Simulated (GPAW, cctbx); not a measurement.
# How far are the atoms of BaTi2Bi2 from free atoms?

Aim: compute the bonding part of the density of BaTi2Bi2, find which reflections carry it, and see how it biases an ordinary refinement.

The cell comes from substitution in a known structure type and wasn't matched to any measured phase. All numbers below are calculated.

## 1. Relax the structure

The density hangs on the geometry, so cell and atoms are relaxed first, with the symmetry held. The cutoff is set higher than for the density because stress converges slowly with plane waves.

Settings: GPAW 26.7.0, PBE, 570 eV, 5×5×5 k-points, Fermi–Dirac width 0.1 eV, BFGS to 0.03 eV/Å.

```text
cell
1.0
     0.000000000   -4.544000000    0.000000000
     4.544000000    0.000000000    0.000000000
    -2.272000000    2.272000000    6.731000000
Bi Ba Ti
2 1 2
Direct
0.342800000 0.342800000 0.685600000
0.657200000 0.657200000 0.314400000
0.000000000 0.000000000 0.000000000
0.250000000 0.750000000 0.500000000
0.750000000 0.250000000 0.500000000
```

```console
$ OMP_NUM_THREADS=1 mpirun -n 4 gpaw python run.py > gpaw.log
```

```text
BFGS:    0      -24.705912        3.726960
BFGS:    1      -25.239576        3.029985
BFGS:    2      -26.112855        1.347103
BFGS:    3      -26.296459        0.443025
...
BFGS:   13      -26.527300        0.195921
BFGS:   14      -26.531970        0.058671
BFGS:   15      -26.532421        0.006334
cell  4.4133 4.4133 8.1183  105.77 105.77 90.00
volume 145.970 A^3, largest force 0.006 eV/A, largest stress 0.02 GPa
```

After 15 steps the volume has changed by +5.0 % and the energy by -1.827 eV; the largest stress left is 0.02 GPa. It took 9.7 min on 4 cores of Arm Neoverse V2 (shared host), peak memory 1.8 GiB.

Relaxed structure: I4/mmm (no. 139), a = 4.4133 Å, b = 4.4133 Å, c = 14.9890 Å, α = 90.00°, β = 90.00°, γ = 90.00°.

| atom | mult. | x | y | z |
| --- | --- | --- | --- | --- |
| Bi1 | 4 | 0 | 0 | 0.3720 |
| Ba1 | 2 | 0 | 0 | 0 |
| Ti1 | 4 | 1/2 | 0 | 1/4 |

## 2. Density and charge transfer

X-rays see the whole electron density, so the PAW density is rebuilt with its core regions. Subtracting spherical free atoms from the same code cancels the cores and leaves the deformation density Δρ, the part due to bonding.

Settings: PBE, 450 eV, 6×6×6 k-points, Fermi–Dirac width 0.1 eV; primitive cell of 5 atoms.

```console
$ OMP_NUM_THREADS=1 mpirun -n 4 gpaw python run.py > gpaw.log
```

```text
|iter:   1|       0s |  -26.693356 | +0.07 |       |
|iter:   2|       3s |  -26.689411 | -1.37 | -1.40 |
|iter:   3|       7s |  -26.645657 | -1.14 | -1.43 |
...
|iter:   9|      26s |  -26.372233c| -6.01 | -4.18c|
|iter:  10|      30s |  -26.372232c| -6.74 | -4.82c|
|iter:  11|      33s |  -26.372232c| -7.53c| -5.22c|
```

```text
gpts.py:43: UserWarning: Initial realspace grid (24,24,40) inconsistent with symmetries.
gpts.py:43: UserWarning: Initial realspace grid (24,24,40) inconsistent with symmetries.
gpts.py:43: UserWarning: Initial realspace grid (24,24,40) inconsistent with symmetries.
gpts.py:43: UserWarning: Initial realspace grid (24,24,40) inconsistent with symmetries.
gpts.py:70: UserWarning: Using symmetrized grid: (40,40,40).
gpts.py:70: UserWarning: Using symmetrized grid: (40,40,40).
gpts.py:70: UserWarning: Using symmetrized grid: (40,40,40).
gpts.py:70: UserWarning: Using symmetrized grid: (40,40,40).
grid (80, 80, 80)  electrons 266.000  moved by bonding 1.030 e
deformation density beyond 0.5 A of the nuclei: max 0.226, min -0.196 e/A^3
atom        x       y       z   Voronoi charge  moment
Bi1    0.3720  0.3720  0.7440     -0.114       0.00
Bi2    0.6280  0.6280  0.2560     -0.114       0.00
Ba3    0.0000  0.0000  0.0000      0.197       0.00
Ti4    0.2500  0.7500  0.5000      0.016       0.00
Ti5    0.7500  0.2500  0.5000      0.016       0.00
mean inner potential of superposed free atoms 19.849 V
total magnetic moment 0.000 muB
```

Deformation density in a plane through the shortest contact of the Bi atom at the origin, in 0.01 e/Å³ (clipped at ±99); x from -1.6 to 4.5 Å, y from 2.4 down to -2.4 Å:

```text
 -1  -5  -8 -24 -10  -4  -2   0   0   0  -1  -1  -1  -1  -1  -1
 -2  -5  -4  -2  -2  -1   0   0   0   0   0  -1  -1  -1  -1  -1
 -1  -2   0   2   2   2   1   1   1   0  -1  -2  -1  -1   0   0
  0   1   2   3   2   1   1   1   1  -1  -3  -4  -3  -2  -1   0
  0   1   1  -1  -4  -4  -2   2   1  -3  -5  -4  -5  -4  -2  -1
  0   1   0  -6   .  -5  -3   2   2  -4 -15   .  -6  -5  -3  -1
  1   1   0   .   .   .  -2   3   2  -2   .   .   .  -5  -4  -1
  0   1   1  -5   .  -6   0   3   1  -3  -6   . -17  -6  -3  -1
  0   1   0   1   1   1   1   2   0  -4  -5  -3  -3  -2  -1   0
  0   0   1   1   1   1   1   1  -1  -2  -1   1   2   2   1   1
  1   0   0   0   1   0   0   0   0   0   2   3   3   1   1   1
  1   1   0   0  -1  -1  -1  -1   0   1   1   0  -2  -4  -3   1
  1   1   0  -1  -2  -2  -2  -1   0   1   0  -4   0  -1  -5   0
```

Atoms in or within 0.15 Å of the plane: Bi (0.0, 0.0), Ti (2.9, 0.0) Å. Dots mark points within about 0.45 Å of a nucleus; large values next to them are atomic features.

Bi gains most (-0.11 e) and Ba loses most (+0.20 e), as electronegativity suggests. Along the shortest contact from the Bi atom at the map's origin, Bi–Ti at 2.87 Å, Δρ is +0.04 e/Å³ at the midpoint: little piles up between the atoms. At the midpoints of other shortest contacts it is +0.03 (Ti–Ti, 3.12 Å) e/Å³. Point values carry grid noise of about 0.01 e/Å³. The run needed 11 iterations, 45 s.

## 3. Structure factors

The Fourier components of Δρ, added to those of the free atoms, give the static X-ray structure factors; the Mott–Bethe relation turns them into the Fourier components V of the potential that fast electrons feel.

```text
static structure factors of the conventional cell: F in electrons, V (Mott-Bethe) in volts
   h  k  l      d  |F| table  |F| free   |F| DFT   change   |V| free  |V| DFT  change %
   0  0  2  7.4945    11.994    12.021    11.572   -0.449     0.434    0.038    -91.2
   1  0  1  4.2336   113.827   113.579   113.715    0.136     1.331    1.292     -2.9
   0  0  4  3.7473   131.479   131.235   131.099   -0.136     0.038    0.008    -79.1
   1  0  3  3.3077   317.089   316.991   317.121    0.131     7.321    7.298     -0.3
   1  1  0  3.1207   319.190   319.178   319.551    0.373     5.630    5.573     -1.0
   1  1  2  2.8809   149.215   149.053   149.009   -0.044     5.013    5.019      0.1
   0  0  6  2.4982    56.574    56.803    56.494   -0.308     0.445    0.475      6.8
   1  0  5  2.4798   267.697   267.653   267.411   -0.242     5.412    5.435      0.4
   1  1  4  2.3980   252.334   251.981   251.469   -0.513     4.973    5.019      0.9
   2  0  0  2.2067   418.988   418.754   417.619   -1.135     8.657    8.744      1.0
   2  0  2  2.1168    14.600    14.849    15.266    0.417     0.234    0.263     12.6
   2  1  1  1.9568   100.288   100.181    99.928   -0.253     1.090    1.105      1.4
   1  1  6  1.9502   169.244   169.156   169.094   -0.063     4.072    4.076      0.1
   1  0  7  1.9265   126.096   125.986   125.642   -0.344     1.488    1.508      1.3
```

The largest X-ray change is -1.14 e on 200, 0.3 % of |F|. For electrons V goes as (Z − F)/g², so a change of F counts against Z − F, which is small at low angle and wherever the atoms' terms cancel: |V| of 002 moves by -91.2 % (0.43 to 0.04 V) against -3.7 % in |F|. These compare absolute values; so weak a component may also change sign. The last three rows still change by up to 0.34 e; the table stops while the angles are still low. The tabulated Hartree–Fock atoms differ from the free DFT atoms by up to 0.35 e, so the choice of reference atom matters too.

## 4. Convergence

Cutoff and k-mesh: one is changed at a time, to find what the result needs.

```
         run  ΔF 200 (e)  ΔF 114 (e)  ΔF 002 (e)  q(Bi) (e)  moved (e)     time
450 eV 6×6×6      -1.135      -0.513      -0.449     -0.114      1.030     45 s
250 eV 6×6×6      -1.186      -0.551      -0.442     -0.121      1.075     20 s
350 eV 6×6×6      -1.155      -0.529      -0.447     -0.114      1.027     35 s
750 eV 6×6×6      -1.133      -0.512      -0.450     -0.114      1.040  2.3 min
450 eV 2×2×2      -1.053      -0.461      -0.384     -0.114      1.073     14 s
450 eV 3×3×3      -1.188      -0.474      -0.458     -0.115      1.058     16 s
```

Within 0.02 e of the base on all three: 750 eV 6×6×6. The largest error, 0.082 e, comes with 450 eV 2×2×2. Times are from shared hosts.

## 5. Refining ordinary atoms against data with bonding

Routine crystallography fits spherical atoms. To see the bias, intensities are simulated from tabulated atoms plus the DFT change ΔF, so that bonding alone can misfit (6680 reflections of the full sphere, merged to the counts below, to 0.45 Å, 1 % proportional noise plus counting noise, assumed isotropic U as listed, Δρ smeared by the mean U) and refined with cctbx over different ranges.

```
                    range  data      R1  GooF  U Bi1 (true 0.0052)  U Ba1 (true 0.0061)  U Ti1 (true 0.0085)  largest shift (Å)  Δρ max, min (e/Å³)
                 all data   544  0.0031  0.97               0.0052               0.0061               0.0085             0.0000         0.36, -0.46
 low resolution, d > 0.84   104  0.0027  1.08               0.0052               0.0061               0.0086             0.0000         0.20, -0.19
     high order, d < 0.75   408  0.0033  0.94               0.0052               0.0061               0.0085             0.0000         0.41, -0.38
occupancies free, d > 0.7   168  0.0027  1.05               0.0052               0.0061               0.0087             0.0000         0.17, -0.21
```

With all data GooF is 0.97, so at this noise the bonding hardly shows; the top residual peak, near noise level, lies 1.26 Å from Ti and 2.28 Å from Bi. No U is off by more than 3 s.u. at low resolution. With Bi1 held at 1 and the scale free, the other occupancies refine to Ba1 1.000(0.001) and Ti1 1.005(0.002), within three s.u. of full.

## 6. Answer

Bonding moves 1.03 e in the primitive cell of BaTi2Bi2 and changes the structure factors of the conventional cell in the table above by at most 1.14 e (200, 0.3 %), and among reflections above 2 % of the strongest by up to 3.7 % (002). The shortest bond, Bi–Ti, has Δρ = +0.04 e/Å³ at its midpoint. Within 0.02 e of the base on all three: 750 eV 6×6×6. The largest error, 0.082 e, comes with 450 eV 2×2×2. With all data GooF is 0.97, so at this noise the bonding hardly shows. Limits: static density, frozen cores, no spin–orbit coupling.

[Outputs are excerpts: Python notices, other lines and further rows are left out; steps that failed or that the build refused (PBEsol, TPSS) are not shown.]

[Logs are printed without paths, hosts, clocks, repeated set-up lines and the standing remarks that a program may print on its own settings, such as how far it seeks lower states.]
